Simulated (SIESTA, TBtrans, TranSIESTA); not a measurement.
# Green-function transport: 4 layers of Pd in Ag(100), on the host's in-plane sites (relaxed at zero bias, lead layers held)

A study of how the conductance of 4 layers of Pd in Ag(100), on the host's in-plane sites (relaxed at zero bias, lead layers held) changes with the level of theory. The current runs along the third cell vector; the first and last atoms are layers of the leads.

Program: SIESTA 5.4.2, TranSIESTA 5.4.2 and TBtrans 5.4.2. Level of theory: PBE, numerical atomic orbitals (DZP), PseudoDojo norm-conserving files converted to PSML; other levels are named step by step, in the first sound run; inputs show where later runs differ. Results are calculated unless marked as measured.

This is a report of a sequence of runs, with most program output left out.

In doubt: a PseudoDojo file used here is known to give poor structures and forces (steps 2, 4, 5, 6), which bears on pressures, cells, forces and phonons.

**1. Starting point**

The cell holds 16 atoms: 12 Ag and 4 Pd. Its edges and angles: a = 2.934 Å, b = 2.934 Å, c = 32.003 Å, α = 90.0°, β = 90.0°, γ = 90.0°. Regions: left electrode layer, 4 atoms (4 Ag); scattering region, 8 atoms (4 Ag and 4 Pd); right electrode layer, 4 atoms (4 Ag). The structure's axis is c.

**2. Relaxing the channel**

Contact distances set the coupling to the leads, so they are relaxed before any transport step; the lead layers are held so that they stay copies of the electrode cell.

RELAX.fdf

```
SystemLabel RELAX
NumberOfAtoms 16
NumberOfSpecies 2
%block ChemicalSpeciesLabel
  1 47 Ag
  2 46 Pd
%endblock ChemicalSpeciesLabel
LatticeConstant 1.0 Ang
%block LatticeVectors
  2.934493 0.000000 0.000000
  0.000000 2.934493 0.000000
  0.000000 0.000000 32.002684
%endblock LatticeVectors
AtomicCoordinatesFormat Ang
%block AtomicCoordinatesAndAtomicSpecies
  0.000000 0.000000 1.037500 1
  1.467247 1.467247 3.112500 1
  0.000000 0.000000 5.187500 1
  1.467247 1.467247 7.262500 1
  0.000000 0.000000 9.337500 1
  1.467247 1.467247 11.412500 1
  0.000000 0.000000 13.337835 2
  1.467247 1.467247 15.113506 2
  0.000000 0.000000 16.889177 2
  1.467247 1.467247 18.664848 2
  0.000000 0.000000 20.590184 1
  1.467247 1.467247 22.665184 1
  0.000000 0.000000 24.740184 1
  1.467247 1.467247 26.815184 1
  0.000000 0.000000 28.890184 1
  1.467247 1.467247 30.965184 1
%endblock AtomicCoordinatesAndAtomicSpecies
XC.Functional GGA
XC.Authors PBE
PAO.BasisSize DZP
PAO.EnergyShift 0.01 Ry
PAO.SplitNorm 0.15
Mesh.Cutoff 300 Ry
ElectronicTemperature 800 K
Spin non-polarized
MaxSCFIterations 100
SCF.MustConverge false
SCF.DM.Tolerance 0.0002
SCF.H.Tolerance 0.002 eV
SCF.Mixer.Method Pulay
SCF.Mixer.Weight 0.05
SCF.Mixer.History 10
WriteMullikenPop 1
%block kgrid.MonkhorstPack
  10 0 0 0.0
  0 10 0 0.0
  0 0 2 0.0
%endblock kgrid.MonkhorstPack
Diag.ParallelOverK true
MD.TypeOfRun Broyden
MD.Steps 40
MD.MaxForceTol 0.05 eV/Ang
MD.MaxDispl 0.15 Ang
Geometry.Must.Converge false
WriteForces true
WriteMDXmol true
%block Geometry.Constraints
  atom [1 -- 4]
  atom [13 -- 16]
%endblock Geometry.Constraints
```

Launch:

```bash
> OMP_NUM_THREADS=1 mpirun -n 4 siesta RELAX.fdf > relax.out
```

It took 8.3 min on 4 MPI ranks of Arm Neoverse V1, shared host; peak memory 1 GiB.

The steps of the relaxation:

| step | energy less that of the first step (eV) |
| --- | --- |
| 1 | 0.0000 |
| 2 | -0.0044 |
| 3 | -0.0121 |
| 4 | -0.0158 |
| 5 | -0.0164 |
| 6 | -0.0166 |
| 7 | -0.0162 |

The atoms that moved most (Å):

| atom | dx | dy | dz | length |
| --- | --- | --- | --- | --- |
| Pd7 | 0.000 | 0.000 | -0.071 | 0.071 |
| Pd10 | 0.000 | 0.000 | 0.071 | 0.071 |
| Ag11 | 0.000 | 0.000 | 0.041 | 0.041 |
| Ag6 | 0.000 | 0.000 | -0.041 | 0.041 |
| Pd8 | 0.000 | 0.000 | -0.021 | 0.021 |
| Pd9 | 0.000 | 0.000 | 0.021 | 0.021 |

The relaxed structure:

```xyz
16
Lattice="2.9345 0.0000 0.0000 0.0000 2.9345 0.0000 0.0000 0.0000 32.0027" Properties=species:S:1:pos:R:3 pbc="T T T"
Ag    0.0000    0.0000    1.0375
Ag    1.4672    1.4672    3.1125
Ag    0.0000    0.0000    5.1875
Ag    1.4672    1.4672    7.2625
Ag    0.0000    0.0000    9.3334
Ag    1.4672    1.4672   11.3717
Pd    0.0000    0.0000   13.2666
Pd    1.4672    1.4672   15.0924
Pd    0.0000    0.0000   16.9103
Pd    1.4672    1.4672   18.7360
Ag   -0.0001   -0.0001   20.6311
Ag    1.4672    1.4672   22.6693
Ag    0.0000    0.0000   24.7402
Ag    1.4672    1.4672   26.8152
Ag    0.0000    0.0000   28.8902
Ag    1.4672    1.4672   30.9652
```

Numbers from this step:

```yaml
free_energy: -65349.1691 eV
fermi_energy: -2.924 eV
orbitals: 304
largest_force_component_on_a_free_atom: 0.02176 eV/Å
geometry_steps: 8
```

The path lists 7 of the run's 8 geometries; the energy of the last one is missing from the table. From the first geometry to the last the energy changes by -0.0181 eV.

**3. One principal layer of the lead**

This step: PBE, numerical atomic orbitals (DZP), PseudoDojo norm-conserving files converted to PSML; periodic bulk run (SIESTA 5.4.2).

System of this step: principal layer of the lead. The cell holds 4 atoms: 4 Ag. Cell: a = 2.934 Å, b = 2.934 Å, c = 8.300 Å, α = 90.0°, β = 90.0°, γ = 90.0°. The structure's axis is c.

First the electrode alone: a periodic run of one principal layer, saved for the self-energies. Its Fermi level is the reference for all that follows.

ELEC.fdf

```
SystemLabel ELEC
NumberOfAtoms 4
NumberOfSpecies 2
%block ChemicalSpeciesLabel
  1 47 Ag
  2 46 Pd
%endblock ChemicalSpeciesLabel
LatticeConstant 1.0 Ang
%block LatticeVectors
  2.934493 0.000000 0.000000
  0.000000 2.934493 0.000000
  0.000000 0.000000 8.300000
%endblock LatticeVectors
AtomicCoordinatesFormat Ang
%block AtomicCoordinatesAndAtomicSpecies
  0.000000 0.000000 1.037500 1
  1.467247 1.467247 3.112500 1
  0.000000 0.000000 5.187500 1
  1.467247 1.467247 7.262500 1
%endblock AtomicCoordinatesAndAtomicSpecies
XC.Functional GGA
XC.Authors PBE
PAO.BasisSize DZP
PAO.EnergyShift 0.01 Ry
PAO.SplitNorm 0.15
Mesh.Cutoff 300 Ry
ElectronicTemperature 300 K
Spin non-polarized
MaxSCFIterations 200
SCF.MustConverge true
SCF.DM.Tolerance 0.0001
SCF.H.Tolerance 0.001 eV
SCF.Mixer.Method Pulay
SCF.Mixer.Weight 0.05
SCF.Mixer.History 10
WriteMullikenPop 1
%block kgrid.MonkhorstPack
  10 0 0 0.0
  0 10 0 0.0
  0 0 12 0.0
%endblock kgrid.MonkhorstPack
Diag.ParallelOverK true
TS.HS.Save true
TS.DE.Save true
```

Launch:

```bash
> OMP_NUM_THREADS=1 mpirun -n 4 siesta ELEC.fdf > dzp.lead.out
```

Run time: 17 s. Hardware: 4 MPI ranks; peak memory 0.74 GiB.

This step gave:

```
free energy                                    : -16868.5318 eV
Fermi energy                                   : -2.115 eV
orbitals                                       : 76
largest coupling past the next principal layer : 0 eV
```

SIESTA lists orbital radii in bohr. The longest on the lead's atoms, 6.90 bohr, is 3.65 Å, so two such orbitals overlap up to 7.30 Å; the nearest atoms of layers two apart are 10.58 Å apart. The projectors of the pseudopotentials let the Hamiltonian reach a little farther than the overlap.

The open system couples each principal layer to its neighbours alone. The stored Hamiltonian has no element past the next layer.

**4. The junction at zero bias, case PBE, DZP**

This step: PBE, numerical atomic orbitals (DZP), PseudoDojo norm-conserving files converted to PSML; open system by non-equilibrium Green functions (TranSIESTA 5.4.2).

System of this step: 4 layers of Pd in Ag(100), on the host's in-plane sites as built, then relaxed. The cell holds 16 atoms: 12 Ag and 4 Pd. Its edges and angles: a = 2.934 Å, b = 2.934 Å, c = 32.003 Å, α = 90.0°, β = 90.0°, γ = 90.0°. Regions: left electrode layer, 4 atoms (4 Ag); scattering region, 8 atoms (4 Ag and 4 Pd); right electrode layer, 4 atoms (4 Ag). The structure's axis is c.

The scattering region is made self-consistent with the leads attached; the density comes from a contour in the complex plane, and the charge is free to flow in or out.

DEV.fdf

```
SystemLabel DEV
NumberOfAtoms 16
NumberOfSpecies 2
%block ChemicalSpeciesLabel
  1 47 Ag
  2 46 Pd
%endblock ChemicalSpeciesLabel
LatticeConstant 1.0 Ang
%block LatticeVectors
  2.934493 0.000000 0.000000
  0.000000 2.934493 0.000000
  0.000000 0.000000 32.002684
%endblock LatticeVectors
AtomicCoordinatesFormat Ang
%block AtomicCoordinatesAndAtomicSpecies
  0.000000 0.000000 1.037500 1
  1.467247 1.467247 3.112500 1
  0.000000 0.000000 5.187500 1
  1.467247 1.467247 7.262500 1
  -0.000001 -0.000001 9.333369 1
  1.467247 1.467246 11.371735 1
  0.000001 0.000001 13.266645 2
  1.467246 1.467246 15.092366 2
  0.000000 0.000000 16.910315 2
  1.467245 1.467245 18.736032 2
  -0.000088 -0.000088 20.631136 1
  1.467246 1.467246 22.669323 1
  0.000000 0.000000 24.740184 1
  1.467247 1.467247 26.815184 1
  0.000000 0.000000 28.890184 1
  1.467247 1.467247 30.965184 1
%endblock AtomicCoordinatesAndAtomicSpecies
XC.Functional GGA
XC.Authors PBE
PAO.BasisSize DZP
PAO.EnergyShift 0.01 Ry
PAO.SplitNorm 0.15
Mesh.Cutoff 300 Ry
ElectronicTemperature 300 K
Spin non-polarized
MaxSCFIterations 200
SCF.MustConverge true
SCF.DM.Tolerance 0.002
SCF.H.Tolerance 0.03 eV
TS.SCF.DM.Tolerance 0.0001
TS.SCF.H.Tolerance 2.205e-04 Ry
SCF.Mixer.Method Pulay
SCF.Mixer.Weight 0.05
SCF.Mixer.History 10
WriteMullikenPop 1
%block kgrid.MonkhorstPack
  10 0 0 0.0
  0 10 0 0.0
  0 0 2 0.0
%endblock kgrid.MonkhorstPack
%block TS.Elecs
  Left
  Right
%endblock TS.Elecs
%block TS.Elec.Left
  HS ELEC.TSHS
  DM-init bulk
  chemical-potential Left
  semi-inf-direction -A3
  electrode-position 1
  bulk true
  Eta 0.0001 eV
  Out-of-core true
  tbt.Out-of-core false
%endblock TS.Elec.Left
%block TS.Elec.Right
  HS ELEC.TSHS
  DM-init bulk
  chemical-potential Right
  semi-inf-direction +A3
  electrode-position end -1
  bulk true
  Eta 0.0001 eV
  Out-of-core true
  tbt.Out-of-core false
%endblock TS.Elec.Right
%block TS.ChemPots
  Left
  Right
%endblock TS.ChemPots
%block TS.ChemPot.Left
  mu V/2
  contour.eq
    begin
      C-Left
      T-Left
    end
%endblock TS.ChemPot.Left
%block TS.Contour.C-Left
  part circle
  from -110.0 eV + V/2 to -10 kT + V/2
  points 40
  method g-legendre
%endblock TS.Contour.C-Left
%block TS.Contour.T-Left
  part tail
  from prev to inf
  points 10
  method g-fermi
%endblock TS.Contour.T-Left
%block TS.ChemPot.Right
  mu -V/2
  contour.eq
    begin
      C-Right
      T-Right
    end
%endblock TS.ChemPot.Right
%block TS.Contour.C-Right
  part circle
  from -110.0 eV - V/2 to -10 kT - V/2
  points 40
  method g-legendre
%endblock TS.Contour.C-Right
%block TS.Contour.T-Right
  part tail
  from prev to inf
  points 10
  method g-fermi
%endblock TS.Contour.T-Right
TS.Elecs.Neglect.Principal true
TS.Contours.Eq.Pole 2.5 eV
%block TS.Contours.nEq
  neq
%endblock TS.Contours.nEq
%block TS.Contour.nEq.neq
  part line
  from -|V|/2 - 5 kT to |V|/2 + 5 kT
  delta 0.02 eV
  method mid-rule
%endblock TS.Contour.nEq.neq
Diag.ParallelOverK true
SaveElectrostaticPotential true
DM.UseSaveDM true
SolutionMethod transiesta
TS.Voltage 0 eV
TS.SCF.dQ.Converge false
TS.Contours.nEq.Eta 0.005 eV
```

Launch:

```bash
> OMP_NUM_THREADS=1 mpirun -n 4 siesta DEV.fdf > dzp.scf0.out
```

Wall time 4.2 min (4 MPI ranks); peak memory 1 GiB.

Numbers from this step:

```
orbitals                         : 304
excess charge of the open region : -1.34e-4 e
```

The open region is not held to a fixed charge; it ends 1.3e-4 electron under neutrality, which is small.

**5. Transmission at zero bias, case PBE, DZP**

This step: PBE, numerical atomic orbitals (DZP), PseudoDojo norm-conserving files converted to PSML; open system by non-equilibrium Green functions (TBtrans 5.4.2).

T(E) comes from the Green function of the saved Hamiltonian with both leads attached, energy by energy.

TBT.fdf

```
TS.Voltage 0 eV
%block TBT.k
  18 0 0 0.0
  0 18 0 0.0
  0 0 1 0.0
%endblock TBT.k
%block TBT.Contour.line
  from -1.02 eV to 1.02 eV
  delta 0.04 eV
  method mid-rule
%endblock TBT.Contour.line
TBT.T.Bulk true
TBT.DOS.Gf true
TBT.T.Eig 0
TBT.Elecs.Eta 0.0001 eV
%include DEV.fdf
```

Launch:

```bash
> OMP_NUM_THREADS=1 mpirun -n 4 tbtrans TBT.fdf > dzp.tbt0.out
```

It took 1.8 min on 4 MPI ranks; peak memory 0.23 GiB.

Numbers from this step:

```yaml
transmission_at_the_fermi_level: 0.5185
open_channels_of_the_lead: 0.9041
conductance: 0.5572 G₀
conductance_per_area: 5.01e14 S/m²
```

One spin. The transmission by energy, zero at the Fermi level:

| energy (eV) | transmission |
| --- | --- |
| -1.000 | 0.411 |
| -0.920 | 0.409 |
| -0.880 | 0.425 |
| -0.800 | 0.430 |
| -0.720 | 0.468 |
| -0.640 | 0.487 |
| -0.600 | 0.508 |
| -0.520 | 0.598 |
| -0.440 | 0.620 |
| -0.360 | 0.624 |
| -0.320 | 0.663 |
| -0.240 | 0.554 |
| -0.160 | 0.527 |
| -0.120 | 0.584 |
| -0.040 | 0.573 |
| 0.000 | 0.518 |
| 0.040 | 0.577 |
| 0.120 | 0.611 |
| 0.160 | 0.591 |
| 0.240 | 0.659 |
| 0.320 | 0.679 |
| 0.360 | 0.688 |
| 0.440 | 0.702 |
| 0.520 | 0.713 |
| 0.600 | 0.721 |
| 0.640 | 0.720 |
| 0.720 | 0.713 |
| 0.800 | 0.713 |
| 0.880 | 0.723 |
| 0.920 | 0.730 |
| 1.000 | 0.761 |

At the mean Fermi level; k in fractions of b1, b2. Transmission by k, the first 40 of 164 rows:

| k1 | k2 | weight | t |
| --- | --- | --- | --- |
| -0.4444 | 0 | 0.006173 | 0.5896 |
| -0.3889 | 0 | 0.006173 | 0.9995 |
| -0.3333 | 0 | 0.006173 | 0.9992 |
| -0.2778 | 0 | 0.006173 | 0.998 |
| -0.2222 | 0 | 0.006173 | 0.9964 |
| -0.1667 | 0 | 0.006173 | 0.9945 |
| -0.1111 | 0 | 0.006173 | 0.9966 |
| -0.05556 | 0 | 0.006173 | 0.9998 |
| 0 | 0 | 0.003086 | 0.9989 |
| 0.5 | 0 | 0.003086 | 8.03e-11 |
| -0.4444 | 0.05556 | 0.006173 | 0.007232 |
| -0.3889 | 0.05556 | 0.006173 | 0.8163 |
| -0.3333 | 0.05556 | 0.006173 | 0.9818 |
| -0.2778 | 0.05556 | 0.006173 | 0.5865 |
| -0.2222 | 0.05556 | 0.006173 | 0.07974 |
| -0.1667 | 0.05556 | 0.006173 | 0.5457 |
| -0.1111 | 0.05556 | 0.006173 | 0.01284 |
| -0.05556 | 0.05556 | 0.006173 | 0.9978 |
| 0 | 0.05556 | 0.006173 | 0.9998 |
| 0.05556 | 0.05556 | 0.006173 | 0.9978 |
| 0.1111 | 0.05556 | 0.006173 | 0.01285 |
| 0.1667 | 0.05556 | 0.006173 | 0.5457 |
| 0.2222 | 0.05556 | 0.006173 | 0.07974 |
| 0.2778 | 0.05556 | 0.006173 | 0.5865 |
| 0.3333 | 0.05556 | 0.006173 | 0.9818 |
| 0.3889 | 0.05556 | 0.006173 | 0.8163 |
| 0.4444 | 0.05556 | 0.006173 | 0.007232 |
| 0.5 | 0.05556 | 0.006173 | 7.42e-12 |
| -0.4444 | 0.1111 | 0.006173 | 0.03132 |
| -0.3889 | 0.1111 | 0.006173 | 0.6431 |
| -0.3333 | 0.1111 | 0.006173 | 0.9992 |
| -0.2778 | 0.1111 | 0.006173 | 0.9714 |
| -0.2222 | 0.1111 | 0.006173 | 0.794 |
| -0.1667 | 0.1111 | 0.006173 | 0.3177 |
| -0.1111 | 0.1111 | 0.006173 | 0.9977 |
| -0.05556 | 0.1111 | 0.006173 | 0.01284 |
| 0 | 0.1111 | 0.006173 | 0.9966 |
| 0.05556 | 0.1111 | 0.006173 | 0.01285 |
| 0.1111 | 0.1111 | 0.006173 | 0.9977 |
| 0.1667 | 0.1111 | 0.006173 | 0.3177 |

Mulliken DOS an atom, one spin over height of the atomic layer and energy from the Fermi level.

Values in states/eV, 22 rows by 8 columns, each cell a mean:
```
0.11 0.09 0.13 0.14 0.14 0.13 0.09 0.11
0.10 0.09 0.13 0.12 0.12 0.13 0.09 0.10
0.10 0.08 0.12 0.11 0.11 0.12 0.08 0.10
0.11 0.09 0.13 0.12 0.12 0.13 0.09 0.11
0.11 0.09 0.14 0.12 0.12 0.14 0.09 0.11
0.10 0.09 0.14 0.13 0.13 0.14 0.09 0.10
0.10 0.09 0.15 0.13 0.13 0.15 0.09 0.10
0.11 0.09 0.16 0.15 0.15 0.16 0.09 0.11
0.11 0.09 0.19 0.20 0.20 0.19 0.09 0.11
0.11 0.10 0.29 0.40 0.40 0.29 0.10 0.11
0.11 0.11 0.76 1.44 1.44 0.76 0.11 0.11
0.11 0.11 0.87 1.64 1.64 0.87 0.11 0.11
0.12 0.10 0.44 0.75 0.75 0.44 0.10 0.12
0.11 0.10 0.48 0.73 0.73 0.48 0.10 0.11
0.12 0.11 0.52 0.77 0.77 0.52 0.11 0.12
0.13 0.14 0.89 1.11 1.11 0.89 0.14 0.13
0.10 0.12 0.71 0.65 0.65 0.71 0.12 0.10
0.09 0.12 0.76 0.66 0.66 0.76 0.12 0.09
0.15 0.29 1.10 1.47 1.48 1.09 0.29 0.14
0.09 0.13 0.90 0.80 0.80 0.90 0.13 0.09
0.09 0.12 0.72 0.49 0.49 0.72 0.12 0.09
0.09 0.16 0.89 0.54 0.54 0.89 0.16 0.09
```
Columns: height of the atomic layer (Å) from 9.33 to 22.7 (not evenly spaced); rows upwards: energy from the Fermi level (eV) from -1 to 1.

One spin. The open channels of the lead by energy, zero at the Fermi level:

energy (eV), open channels of the lead and a bar from the least value:
```
   -1.000       0.79 
   -0.920       0.79 
   -0.880       0.79 
   -0.800       0.79 
   -0.720       0.82 ####
   -0.640       0.82 ####
   -0.600       0.82 ####
   -0.520       0.87 ###########
   -0.440       0.87 ###########
   -0.360       0.89 ##############
   -0.320       0.89 ##############
   -0.240       0.90 ################
   -0.160       0.93 ###################
   -0.120       0.93 ###################
   -0.040       0.90 ################
    0.000       0.90 ################
    0.040       0.90 ################
    0.120       0.93 ###################
    0.160       0.93 ###################
    0.240       0.93 ###################
    0.320       0.95 #######################
    0.360       0.95 #######################
    0.440       0.95 #######################
    0.520       0.95 #######################
    0.600       0.97 #########################
    0.640       0.99 ############################
    0.720       0.97 #########################
    0.800       0.97 #########################
    0.880       0.97 #########################
    0.920       0.98 ##########################
    1.000       1.00 ##############################
```

One spin; device region. Table of density of states, device by energy, zero at the Fermi level; read off at these points:

energy (eV), density of states, device (states/eV) and a bar:
```
   -1.000        3.9 #######
   -0.960        2.9 #####
   -0.880        2.6 ####
   -0.840        3.1 #####
   -0.800        3.6 ######
   -0.720        3.6 ######
   -0.680        9.2 ###################
   -0.640        3.4 ######
   -0.560        3.2 ######
   -0.520        2.9 #####
   -0.440        3.0 #####
   -0.400        6.7 ##############
   -0.360        2.4 ####
   -0.320        4.0 #######
   -0.280        2.3 ###
   -0.240        3.4 ######
   -0.200        2.6 ####
   -0.120        2.6 ####
   -0.080        3.5 ######
   -0.040        2.8 #####
    0.000       13.8 ##############################
    0.040        3.2 #####
    0.080        1.4 #
    0.120        1.3 #
    0.160        2.4 ####
    0.200        1.3 #
    0.240        1.1 #
    0.280        1.1 #
    0.360        1.0 
    0.400        0.9 
    0.440        0.9 
    0.520        0.9 
    0.560        0.9 
    0.640        1.0 
    0.680        0.9 
    0.720        0.9 
    0.800        0.8 
    0.840        0.8 
    0.880        0.9 
    0.960        0.9 
    1.000        1.0
```

The conductance is 0.557 G0. By hand: With G0 = 2e²/h = 77.48 µS, G = 0.557 × 77.48 µS = 43.2 µS, a resistance of 23.2 kΩ a cell. Per area that is a resistance of 0.00199 Ω µm², or 0.769 fΩ m² once the contact resistance of the lead's 0.9070 channels (thermal mean) is taken off.

**6. The junction at zero bias, case periodic cell**

This step: PBE, numerical atomic orbitals (DZP), PseudoDojo norm-conserving files converted to PSML; periodic run of the junction (SIESTA 5.4.2).

Changed here: periodic cell. A periodic run needs no contour and no self-energies in its cycle; at zero bias it agrees with the open one where the leads screen well.

Edit DEV.fdf of step 4 so:

```diff
@@ -42,6 +42,4 @@
 SCF.MustConverge true
-SCF.DM.Tolerance 0.002
-SCF.H.Tolerance 0.03 eV
-TS.SCF.DM.Tolerance 0.0001
-TS.SCF.H.Tolerance 2.205e-04 Ry
+SCF.DM.Tolerance 0.0001
+SCF.H.Tolerance 0.001 eV
 SCF.Mixer.Method Pulay
@@ -139,5 +137,3 @@
 DM.UseSaveDM true
-SolutionMethod transiesta
-TS.Voltage 0 eV
-TS.SCF.dQ.Converge false
-TS.Contours.nEq.Eta 0.005 eV
+SolutionMethod diagon
+TS.HS.Save true
```

Launch:

```bash
> OMP_NUM_THREADS=1 mpirun -n 4 siesta DEV.fdf > periodic.scf0.out
```

It took 2.1 min on 4 MPI ranks; peak memory 1 GiB.

Counted from each run's Fermi level, the end layer's on-site energies lie 0.013 eV from those of the bulk electrode, a small step on average.

[end of part 1 of 2]

[Logs are printed without paths, hosts, clocks, repeated set-up lines and the standing remarks that a program may print on its own settings, such as how far it seeks lower states.]

[Hosts, paths, dates, database ids (printed as entryN), source tags and the programs' standing remarks are cut or masked in the printed files.]
